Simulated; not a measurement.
# Fe(100) / 3 layers MgO / Al(100) under bias, part 2 of 2

How does Fe(100) / 3 layers MgO / Al(100) conduct as the bias rises, and where does the voltage fall?

unnamed code; plane-wave DFT, PBE+D3(BJ), PAW files, collinear spin; relaxation of a short slab with its lowest layers held; PAW set soft_1 (the session's first sound run).

So far. Step 2 (Relaxation of a short slab): The largest force component on a free atom ends at 0.020 eV/Å, under the tolerance of 0.03, after 13 steps.

## (3) The bias sweep

Bulk layers are now laid under and over the relaxed middle, so that the leads repeat exactly. The density is solved on a 7×7 mesh with one point along the slab's normal, since vacuum closes the cell; the transmission takes a finer 20×20 mesh, because tunnelling weighs small parts of the zone. The current is taken at 300 K, and the energy step of 0.036 eV resolves that Fermi function; the density is filled with the wider smearing of 0.1 eV, which the coarser mesh needs. The outer part of each lead acts as a reservoir. Both signs of the bias are run because the two electrodes differ.

This step: plane-wave DFT, PBE, PAW files, collinear spin; density and current solved under bias between two reservoirs (Landauer), middle relaxed in a short slab, bulk layers laid on; PAW set soft_1.

System of this step: Fe(100) / 3 layers MgO / Al(100). The cell holds 34 atoms: 16 Fe, 3 O, 3 Mg and 12 Al. Cell: a = 2.866 Å, b = 2.866 Å, c = 66.953 Å, α = 90.0°, β = 90.0°, γ = 90.0°. It derives from MgO and Al and Fe. Regions: left lead, 16 atoms (16 Fe); barrier, 6 atoms (3 O and 3 Mg); right lead, 12 atoms (12 Al). Vacuum lies along c.

Contents of input.yaml:

```yaml
crystal:
  lattice:
    - [2.8665, 0.0, 0.0]
    - [0.0, 2.8665, 0.0]
    - [0.0, 0.0, 66.952670376]
  atoms:
    - { symbol: Fe, position: [0.5, 0.5, 0.1045514684], spin: 3.0 }
    - { symbol: Fe, position: [0.0, 0.0, 0.1259583815], spin: 3.0 }
    - { symbol: Fe, position: [0.5, 0.5, 0.1473652947], spin: 3.0 }
    - { symbol: Fe, position: [0.0, 0.0, 0.1687722078], spin: 3.0 }
    - { symbol: Fe, position: [0.5, 0.5, 0.190179121], spin: 3.0 }
    - { symbol: Fe, position: [0.0, 0.0, 0.2115860341], spin: 3.0 }
    - { symbol: Fe, position: [0.5, 0.5, 0.2329929473], spin: 3.0 }
    - { symbol: Fe, position: [0.0, 0.0, 0.2543998604], spin: 3.0 }
    - { symbol: Fe, position: [0.5, 0.5, 0.2758067736], spin: 3.0 }
    - { symbol: Fe, position: [0.0, 0.0, 0.2972136867], spin: 3.0 }
    - { symbol: Fe, position: [0.5, 0.5, 0.3186205999], spin: 3.0 }
    - { symbol: Fe, position: [0.0, 0.0, 0.340027513], spin: 3.0 }
    - { symbol: Fe, position: [0.5, 0.5, 0.3614344262], spin: 3.0 }
    - { symbol: Fe, position: [0.0, 0.0, 0.3828413394], spin: 3.0 }
    - { symbol: Fe, position: [0.5, 0.5, 0.4051737765], spin: 3.0 }
    - { symbol: Fe, position: [0.0, 0.0, 0.4247887237], spin: 3.0 }
    - { symbol: O, position: [0.0, 0.0, 0.4553677396] }
    - { symbol: Mg, position: [0.5, 0.5, 0.456295886] }
    - { symbol: O, position: [0.5, 0.5, 0.4874911057] }
    - { symbol: Mg, position: [0.0, 0.0, 0.4894384689] }
    - { symbol: O, position: [0.0, 0.0, 0.5204271195] }
    - { symbol: Mg, position: [0.5, 0.5, 0.5229606124] }
    - { symbol: Al, position: [0.0, 0.0, 0.5633257234] }
    - { symbol: Al, position: [0.5, 0.5, 0.5940229769] }
    - { symbol: Al, position: [0.0, 0.0, 0.6241655324] }
    - { symbol: Al, position: [0.5, 0.5, 0.6543080878] }
    - { symbol: Al, position: [0.0, 0.0, 0.6844506433] }
    - { symbol: Al, position: [0.5, 0.5, 0.7145931988] }
    - { symbol: Al, position: [0.0, 0.0, 0.7447357543] }
    - { symbol: Al, position: [0.5, 0.5, 0.7748783097] }
    - { symbol: Al, position: [0.0, 0.0, 0.8050208652] }
    - { symbol: Al, position: [0.5, 0.5, 0.8351634207] }
    - { symbol: Al, position: [0.0, 0.0, 0.8653059761] }
    - { symbol: Al, position: [0.5, 0.5, 0.8954485316] }
magnetization:
  spin_polarized: true
kpoints:
  mp_grid: { grid: [7, 7, 1] }
hamiltonian:
  xc: pbe
  pseudopotentials: { kind: paw, paw: { folder: soft_1 } }
scf:
  occupations: { method: fermi_dirac, width: 0.1 }
  max_iter: 80
output:
  current_voltage:
    leads: [[5, 7], [28, 30]]
    bias: [0.5, -0.5, 1.0, -1.0]
    kmesh: [20, 20]
    de: 0.036
    electrode_ends: [15, 22]
  write_potential: true
  write_density: true
  volumetric_format: npy
  elf: true
```

Launch:

```sh
> dft run input.yaml --threads 4 --pin off --max-ram 15360MiB --backend cpu --events-out ev --progress --plain --runs-dir out
```

Numbers of over 12 decimals in the logs are rounded to 6 here.

Output:

```text
[...]
Crystal: 34 atoms, lattice volume = 550.138 Å³
Basis set: ecut = 420 eV, 10747 PW (Γ)
Bands: 233, of which v1, the nominal top of the filled ones, is band 170 counted from 1 (169 counted from 0)
Symmetry: 8 space group operations
[...]
k-points: 10 of 49
[...]
Starting moments: Σ|m| = 48 μB on 16 of 34 sites
[...]
SCF iter   1: F=—  HF=-85618.540920 eV  |F-HF|=—  |Δ(HF+E_count)|=         —  Δρ=5.02e-2 (↑5.02e-2 ↓4.25e-2)  dr2=5.40e2  dr2_m=4.36e0  M=38.464 μB ∫|m|=39.010 μB  β_m=0.30  ethr=3.10e-3  ⟨swp⟩=7.5  Hψ=20164  notcnv=0  defer=185
[...]
SCF iter  18: F=-85616.749953 eV  HF=-85616.749953 eV  |F-HF|=7.93e-8  |Δ(HF+E_count)|=   1.99e-9  Δρ=1.07e-6 (↑3.40e-7 ↓1.07e-6)  dr2=8.36e-8  dr2_m=1.59e-9  M=37.757 μB ∫|m|=39.703 μB  ethr=8.25e-12  ⟨swp⟩=14.7  Hψ=24723  notcnv=0
SCF 1 converged in 18 iterations: F = -85616.749953 eV  dr2 = 8.36e-8
[...]
bias +0 V, iteration  1: dr2 5.97e-1 eV, mean Fermi level 9.2975 eV
bias +0 V, iteration  2: dr2 3.27e-1 eV, mean Fermi level 9.2973 eV
bias +0 V, iteration  3: dr2 1.67e-3 eV, mean Fermi level 9.2904 eV
bias +0 V, iteration  4: dr2 6.14e-4 eV, mean Fermi level 9.2932 eV
bias +0 V, iteration  5: dr2 1.73e-3 eV, mean Fermi level 9.2922 eV
bias +0 V, iteration  6: dr2 5.46e-4 eV, mean Fermi level 9.2924 eV
bias +0 V, iteration  7: dr2 1.28e-4 eV, mean Fermi level 9.2925 eV
bias +0 V, iteration  8: dr2 3.40e-5 eV, mean Fermi level 9.2924 eV
bias +0 V, iteration  9: dr2 1.50e-4 eV, mean Fermi level 9.2923 eV
bias +0 V, iteration 10: dr2 5.08e-5 eV, mean Fermi level 9.2924 eV
bias +0 V, iteration 11: dr2 1.48e-5 eV, mean Fermi level 9.2923 eV
bias +0 V, iteration 12: dr2 2.61e-6 eV, mean Fermi level 9.2924 eV
bias +0 V, iteration 13: dr2 1.23e-6 eV, mean Fermi level 9.2924 eV
bias +0 V, iteration 14: dr2 2.36e-7 eV, mean Fermi level 9.2924 eV
bias +0 V, iteration 15: dr2 3.53e-7 eV, mean Fermi level 9.2924 eV
bias +0 V, iteration 16: dr2 2.05e-7 eV, mean Fermi level 9.2924 eV
bias +0 V, iteration 17: dr2 4.90e-8 eV, mean Fermi level 9.2924 eV
bias +0.5 V, iteration  1: dr2 2.34e2 eV, mean Fermi level 9.1400 eV
bias +0.5 V, iteration  2: dr2 3.38e1 eV, mean Fermi level 9.2330 eV
bias +0.5 V, iteration  3: dr2 5.51e-2 eV, mean Fermi level 9.2961 eV
bias +0.5 V, iteration  4: dr2 1.23e-1 eV, mean Fermi level 9.2943 eV
bias +0.5 V, iteration  5: dr2 6.03e-2 eV, mean Fermi level 9.3111 eV
bias +0.5 V, iteration  6: dr2 1.02e-2 eV, mean Fermi level 9.2946 eV
bias +0.5 V, iteration  7: dr2 9.49e-4 eV, mean Fermi level 9.2982 eV
bias +0.5 V, iteration  8: dr2 8.09e-4 eV, mean Fermi level 9.2967 eV
bias +0.5 V, iteration  9: dr2 1.06e-3 eV, mean Fermi level 9.2961 eV
bias +0.5 V, iteration 10: dr2 3.19e-4 eV, mean Fermi level 9.2963 eV
bias +0.5 V, iteration 11: dr2 1.01e-4 eV, mean Fermi level 9.2965 eV
bias +0.5 V, iteration 12: dr2 2.55e-5 eV, mean Fermi level 9.2965 eV
bias +0.5 V, iteration 13: dr2 4.58e-6 eV, mean Fermi level 9.2966 eV
bias +0.5 V, iteration 14: dr2 2.03e-6 eV, mean Fermi level 9.2965 eV
bias +0.5 V, iteration 15: dr2 9.30e-7 eV, mean Fermi level 9.2965 eV
bias +0.5 V, iteration 16: dr2 4.57e-7 eV, mean Fermi level 9.2965 eV
bias +0.5 V, iteration 17: dr2 4.20e-7 eV, mean Fermi level 9.2965 eV
bias +0.5 V, iteration 18: dr2 1.46e-7 eV, mean Fermi level 9.2965 eV
bias +0.5 V, iteration 19: dr2 8.07e-9 eV, mean Fermi level 9.2965 eV
bias -0.5 V, iteration  1: dr2 1.27e-2 eV, mean Fermi level 9.2895 eV
bias -0.5 V, iteration  2: dr2 7.30e-4 eV, mean Fermi level 9.2879 eV
bias -0.5 V, iteration  3: dr2 4.46e-4 eV, mean Fermi level 9.2879 eV
bias -0.5 V, iteration  4: dr2 4.25e-5 eV, mean Fermi level 9.2885 eV
[...]
bias -1 V, iteration  5: dr2 2.40e-4 eV, mean Fermi level 9.2838 eV
bias -1 V, iteration  6: dr2 2.78e-4 eV, mean Fermi level 9.2845 eV
bias -1 V, iteration  7: dr2 2.17e-4 eV, mean Fermi level 9.2845 eV
bias -1 V, iteration  8: dr2 6.40e-5 eV, mean Fermi level 9.2845 eV
bias -1 V, iteration  9: dr2 9.42e-6 eV, mean Fermi level 9.2842 eV
bias -1 V, iteration 10: dr2 3.23e-6 eV, mean Fermi level 9.2843 eV
bias -1 V, iteration 11: dr2 6.92e-6 eV, mean Fermi level 9.2843 eV
bias -1 V, iteration 12: dr2 4.32e-6 eV, mean Fermi level 9.2843 eV
bias -1 V, iteration 13: dr2 1.55e-6 eV, mean Fermi level 9.2843 eV
bias -1 V, iteration 14: dr2 3.08e-7 eV, mean Fermi level 9.2843 eV
bias -1 V, iteration 15: dr2 2.65e-7 eV, mean Fermi level 9.2843 eV
bias -1 V, iteration 16: dr2 3.90e-8 eV, mean Fermi level 9.2843 eV
transmission: 568 of 5676 steps passed
transmission: 1139 of 5676 steps passed
[...]
transmission: 5808 of 5808 steps passed
[...]
SCF converged after 18 iterations
Magnetization: 37.7568 μB (188.8784 up, 151.1216 down)
Absolute magnetization: 39.7041 μB (∫|ρ↑−ρ↓|, with the PAW one-centre terms)
[...]
Per-site moments (μB) at R_I (Å): [(2.984131, 1.024015), (2.415257, 1.024015), (2.413350, 1.024015), (2.292286, 1.024015), (2.297962, 1.024015), (2.274575, 1.024015), (2.280947, 1.024015), (2.267435, 1.024015), (2.277941, 1.024015), (2.270807, 1.024015), (2.288349, 1.024015), (2.280137, 1.024015), (2.310460, 1.024016), (2.447148, 1.024016), (2.415391, 0.996262), (2.596294, 0.844531), (0.039423, 0.836498), (-0.0030279 [...]
Free energy (F): -85616.749953 eV
[...]
Internal energy: -85616.028983 eV  (E = F + TS)
E sigma→0 (E₀):  -85616.389468 eV
Entropy (-TS):   -0.720970 eV (-21.205 meV/atom)
Fermi energy:    9.295935 eV
[...]
--- Band table (eV; the first three rows and the last of 20) ---
  k-point 0 ↑: bands = [... 166 lower, 8.2536, 8.2911, 8.2911, 8.3110, 8.4033, 8.4508, 8.5375, 8.5821, ... 59 higher]
  k-point 1 ↑: bands = [... 166 lower, 8.2143, 8.2487, 8.2679, 8.3102, 8.3607, 8.4230, 8.4547, 8.4724, ... 59 higher]
  k-point 2 ↑: bands = [... 166 lower, 8.0821, 8.1493, 8.1526, 8.1932, 8.1989, 8.2015, 8.2154, 8.2917, ... 59 higher]
  k-point 9 ↓: bands = [... 166 lower, 10.7331, 10.7500, 10.7573, 10.7641, 10.8319, 10.8805, 10.9251, 10.9354, ... 59 higher]
--- Current–voltage curve ---
  leads      : [5, 7] from 7.00 to 25.63 and [28, 30] from 39.77 to 59.95 Å, reservoirs outside 18.86 and 47.11
  electrodes : end at 28.44 and 37.72 Å
  density    : 279 bands, filled at a thermal energy of 1.000e-1 eV; current at 300 K
  bias (V)   current (A)   every other point   every other energy   edges, levels   drop (V)   electrons moved   misfit (meV)   iterations
        +0      0.0000e0            0.0000e0             0.0000e0        0.0000e0     +0.000            0.00e0           48.3   17
      +0.5     6.2459e-8           6.1507e-8            6.2490e-8       1.6178e-9     +0.496           3.44e-3           48.9   19
      -0.5    -6.5406e-8          -6.7774e-8           -6.5492e-8      2.8100e-10     -0.500          -3.49e-3           48.4   14
        +1     1.2070e-7           1.1788e-7            1.2029e-7       1.5379e-8     +0.992           6.85e-3           49.8   12
        -1    -1.2884e-7          -1.2749e-7           -1.2889e-7      2.5074e-10     -0.999          -7.02e-3           48.1   16
  At 0 V the conductance is 1.3213e-7 S, 1.6080e12 S/m².
```

Wall time 72 min (4 threads of Arm Neoverse V1, shared host); peak memory 5.4 GiB.

The column dr2 measures how far the density is from self-consistency, as an energy; F and HF (Harris–Foulkes) agree once it is small.

Numbers from this step:

```
free energy                 : -85616.7500 eV
energy at zero smearing     : -85616.3895 eV
Fermi energy                : 9.296 eV
magnetization               : 37.76 μB
absolute magnetization      : 39.70 μB
conductance at 0 V          : 1.61e12 S/m²
conductance at 0 V per cell : 0.001705 G₀
current at 0.5 V            : 6.25e-8 A
voltage drop at 0.5 V       : 0.4957 V
current at -0.5 V           : -6.54e-8 A
voltage drop at -0.5 V      : -0.4997 V
current at 1 V              : 1.21e-7 A
voltage drop at 1 V         : 0.9918 V
current at -1 V             : -1.29e-7 A
voltage drop at -1 V        : -0.9994 V
cell area                   : 8.217 Å²
```

Cell area 8.217 Å². Table of current through one cell by bias:

```csv
bias (V),I (nA),current ampere up (nA),current_ampere down (nA)
-1.000,-129,-120,-9.12
-0.500,-65.4,-59.9,-5.48
0.000,0,0,0
0.500,62.5,55.0,7.45
1.000,121,103,17.4
```

Curves for up to five of the biases; the window between the two Fermi levels is ±V/2. The transmission per spin, zone mean, spin up by energy, zero at the mean Fermi level; read off at these points:

```csv
energy (eV),0 V,0.5 V,-0.5 V,1 V,-1 V
-0.792,-,-,-,6.6e-4,9.6e-4
-0.684,-,-,-,5.3e-4,0.00124
-0.576,-,-,-,0.00225,0.00155
-0.468,-,0.00166,0.00202,0.00207,0.00178
-0.324,-,0.00397,0.00229,0.00167,0.00221
-0.216,0.00251,0.00217,0.00246,0.00185,0.00258
-0.108,0.00272,0.00246,0.00221,0.00213,0.00283
0.000,0.00290,0.00284,0.00320,0.00251,0.00327
0.072,0.00296,0.00456,0.00355,0.00275,0.00326
0.108,0.00279,0.00316,0.00350,0.00280,0.00335
0.180,0.00336,0.00330,0.00356,0.00309,0.00356
0.216,0.00318,0.00340,0.00365,0.00324,0.00367
0.324,-,0.00352,0.00394,0.00363,0.00387
0.468,-,0.00382,0.00441,0.00408,0.00420
0.576,-,-,-,0.00423,0.00446
0.684,-,-,-,0.00482,0.00474
0.792,-,-,-,0.00577,0.00503
```

Curves for up to five of the biases; the window between the two Fermi levels is ±V/2. Transmission per spin, zone mean, spin down against energy, zero at the mean Fermi level; read off at these points:

```csv
energy (eV),0 V,0.5 V,-0.5 V,1 V,-1 V
-0.792,-,-,-,3.3e-4,3.9e-4
-0.720,-,-,-,3.5e-4,3.2e-4
-0.648,-,-,-,3.6e-4,3.1e-4
-0.612,-,-,-,3.4e-4,3.3e-4
-0.540,-,5.0e-4,3.6e-4,2.1e-4,4.0e-4
-0.468,-,6.0e-4,3.1e-4,2.4e-4,8.6e-4
-0.396,-,6.1e-4,3.1e-4,2.5e-4,3.9e-4
-0.360,-,5.9e-4,3.1e-4,3.1e-4,1.4e-4
-0.288,3.6e-4,5.7e-4,3.4e-4,5.0e-4,8.5e-5
-0.216,2.9e-4,4.4e-4,3.8e-4,6.0e-4,5.7e-5
-0.144,2.8e-4,4.2e-4,2.8e-4,6.3e-4,5.5e-5
-0.108,2.9e-4,4.0e-4,0.00344,6.3e-4,4.8e-5
-0.036,2.7e-4,3.4e-4,8.7e-5,5.5e-4,4.6e-5
0.000,4.9e-4,3.1e-4,8.0e-5,5.0e-4,4.8e-5
0.036,3.3e-4,0.00724,6.3e-5,4.7e-4,5.3e-5
0.072,0.00184,2.9e-4,6.3e-5,4.5e-4,7.2e-5
0.108,3.8e-4,3.0e-4,6.1e-5,4.6e-4,8.1e-5
0.144,6.2e-4,3.1e-4,5.8e-5,4.1e-4,8.8e-5
0.216,9.5e-5,3.1e-4,5.6e-5,3.1e-4,1.0e-4
0.288,7.0e-5,4.0e-4,6.4e-5,3.0e-4,1.2e-4
0.360,-,6.4e-4,1.2e-4,3.1e-4,1.4e-4
0.396,-,0.0011,1.0e-4,3.3e-4,2.0e-4
0.468,-,8.7e-5,1.2e-4,3.7e-4,1.5e-4
0.540,-,7.1e-5,1.4e-4,7.9e-4,1.7e-4
0.612,-,-,-,0.00335,2.0e-4
0.648,-,-,-,1.1e-4,2.1e-4
0.720,-,-,-,1.0e-4,2.4e-4
0.792,-,-,-,4.9e-5,2.8e-4
```

The open channels of the leads at 0 V, zone mean by energy, zero at the Fermi level:

```csv
energy (eV),channels left up,channels_left down,channels right up,channels_right down
-0.288,2.23,1.24,1.55,1.55
-0.252,2.19,1.11,1.53,1.53
-0.216,2.23,1.04,1.55,1.55
-0.180,2.21,1.01,1.53,1.53
-0.144,2.10,0.985,1.53,1.53
-0.108,2.12,0.985,1.55,1.55
-0.072,2.08,0.965,1.57,1.57
-0.036,2.04,0.945,1.59,1.59
0.000,1.95,0.905,1.61,1.61
0.036,1.82,0.825,1.62,1.62
0.072,1.73,0.81,1.70,1.70
0.108,1.56,0.835,1.67,1.67
0.144,1.44,0.815,1.65,1.65
0.180,1.29,0.855,1.72,1.72
0.216,1.18,0.875,1.72,1.72
0.252,1.12,0.935,1.72,1.72
0.288,1.09,0.885,1.72,1.72
```

The Hartree potential energy less that at 0 V, planar mean by z:

```csv
z (Å),0.5 V (eV),-0.5 V (eV),1 V (eV),-1 V (eV)
2.5,0.122,-0.123,0.242,-0.246
5.0,0.234,-0.235,0.469,-0.468
7.5,0.254,-0.254,0.510,-0.508
10.0,0.254,-0.254,0.510,-0.508
12.5,0.254,-0.254,0.510,-0.508
15.0,0.254,-0.254,0.509,-0.507
17.5,0.253,-0.254,0.507,-0.507
20.0,0.254,-0.254,0.509,-0.508
22.5,0.254,-0.254,0.510,-0.508
25.0,0.254,-0.254,0.510,-0.508
27.5,0.256,-0.256,0.513,-0.512
30.0,0.198,-0.198,0.397,-0.397
32.5,0.0279,-0.0292,0.0557,-0.0604
35.0,-0.144,0.143,-0.287,0.284
37.5,-0.248,0.249,-0.495,0.497
40.0,-0.245,0.245,-0.488,0.490
42.5,-0.246,0.246,-0.490,0.492
45.0,-0.245,0.246,-0.488,0.491
47.5,-0.240,0.246,-0.480,0.492
50.0,-0.242,0.246,-0.481,0.492
52.5,-0.246,0.246,-0.492,0.492
55.0,-0.248,0.246,-0.496,0.492
57.5,-0.245,0.246,-0.486,0.491
60.0,-0.244,0.246,-0.484,0.491
62.5,-0.203,0.203,-0.420,0.405
65.0,-0.0913,0.0874,-0.194,0.175
```

Spin density in the ca plane at fractional y = 0.000, with atoms of Fe and O and Mg and Al within 0.2 Å of it.

Ten even steps from '0' (0.0 e/Å³) to '9' (4.7 e/Å³), each cell a mean:
```
46200001562000027610000000000000000000000000
11000000110000001100000000000000000000000000
00000000000000000000000000000000000000000000
00000000000000000000000000000000000000000000
00000000000000000000000000000000000000000000
00000000000000000000000000000000000000000000
23100000231000014310000000000000000000000000
69400001793000039820000000000000000000000000
```
Columns run along c (16.0 Å, from fractional 0.34 to 0.58 of the cell), rows up along a (2.9 Å). Atoms in or near the plane, at fractional coordinates: Fe at (0.34, 0.00), Fe at (0.38, 0.00), Fe at (0.42, 0.00), O at (0.46, 0.00), Mg at (0.49, 0.00), O at (0.52, 0.00), Al at (0.56, 0.00).

Electrostatic potential energy in the ca plane at fractional y = 0.000, with atoms of Fe and O and Mg and Al within 0.2 Å of it. With pseudopotentials it is smooth inside the atoms' cores, unlike the true potential.

Ten even steps from '0' (-50 eV) to '9' (11 eV), each cell a mean:
```
98300279972003799610048732499710069732599987
99633699996336999853479976899864589976899997
99988999999889999988899999999998899999999999
99999999999999999999999999999999999999999999
99999999999999999999999999999999999999999999
99866799998668999975689998999987799998999998
98411489984114899731259854699731279854699987
97200179972002799510038621389600059631499987
```
Columns run along c (16.0 Å, from fractional 0.32 to 0.56 of the cell; values clipped at the 3rd and 97th percentile), rows up along a (2.9 Å). Atoms in or near the plane, at fractional coordinates: Fe at (0.34, 0.00), Fe at (0.38, 0.00), Fe at (0.42, 0.00), O at (0.46, 0.00), Mg at (0.49, 0.00), O at (0.52, 0.00).

Valence density in the ca plane at fractional y = 0.000, with atoms of Fe and O and Mg and Al within 0.2 Å of it. It is the smooth field of the valence electrons, not physical close to the nuclei.

Ten steps, logarithmic in the rise over the least value, from '0' (0 e/Å³) to '9' (24 e/Å³), each cell a mean:
```
99623566310588413566310000000000000000000000
55311343200143101343200000000000000100010000
21100111000000000111000000110000000111110000
11000000000000000000000000110000000001000000
11000010000000000011000000110000000011100000
33211232100011001232100000011000000110010000
77522465310376312455310000000000000000000000
99723676410699513676410000000000000000000000
```
Columns run along c (16.0 Å, from fractional 0.42 to 0.66 of the cell), rows up along a (2.9 Å). Atoms in or near the plane, at fractional coordinates: Fe at (0.42, 0.00), O at (0.46, 0.00), Mg at (0.49, 0.00), O at (0.52, 0.00), Al at (0.56, 0.00), Al at (0.62, 0.00).

The biased cycles converged, and the potential of a lead differs from one period to the next by at most 50 meV, within some hundredths of an eV as wanted.

By hand: at 1 V the transmission averages 0.00154 per spin between −V/2 and V/2, so I ≈ G0 T V = 7.748×10⁻⁵ S × 0.00154 × 1 V = 1.2e-7 A, against 1.2e-7 A from the program's sum.

## (4) Slope of the curve

This step: plane-wave DFT, PBE, PAW files, collinear spin; density and current solved under bias between two reservoirs (Landauer), differences of the sweep; PAW set soft_1.

dI/dV by differences against bias:

```csv
bias (V),dI/dV by differences (G0 a cell)
-0.750,0.00164
-0.250,0.00169
0.250,0.00161
0.750,0.00150
```

Rectification, by row:

```csv
|V| (V),I(+V) / |I(-V)|
0.5,0.9549
1,0.9368
```

## (5) Results

```yaml
conductance_at_0_v: 1.6e12 S/m²
current_density_at_minus_1_v: -1.57e12 A/m²
current_density_at_minus_0p5_v: -7.96e11 A/m²
current_density_at_0p5_v: 7.60e11 A/m²
current_density_at_1_v: 1.47e12 A/m²
voltage_drop_at_1_v: 0.992 V
```

What this shows: The junction passes 1.5e12 A/m² at 1 V and has a conductance of 1.6e12 S/m² at 0 V. With 0.0017 G0 per surface cell the junction is in the tunnelling regime. 99.2 % of the bias falls between the cuts in the two leads at 1 V, the rest at the reservoirs. From 0.5 to 1 V in size, I/V changes by a factor of 0.97 on the positive branch (near linear) and 0.98 on the negative one (near linear). At ±1 V the two directions differ by 6.7 % (8.2 % on the half mesh), too little to show a rectification. On every other k-point the current differs by up to 3.6 % (at -0.5 V), a sign, though no proof, that the mesh serves. A semilocal functional makes the barrier's gap too small, which is expected to leave the current too high. One magnetic start was tried, and the two spins conduct in parallel without mixing. The MgO is strained by -3.8 % in plane.

[Logs are printed without paths, hosts, clocks, repeated set-up lines and the standing remarks that a program may print on its own settings, such as how far it seeks lower states.]

[Hosts, paths, dates, database ids (printed as entryN), source tags and the programs' standing remarks are cut or masked in the printed files.]
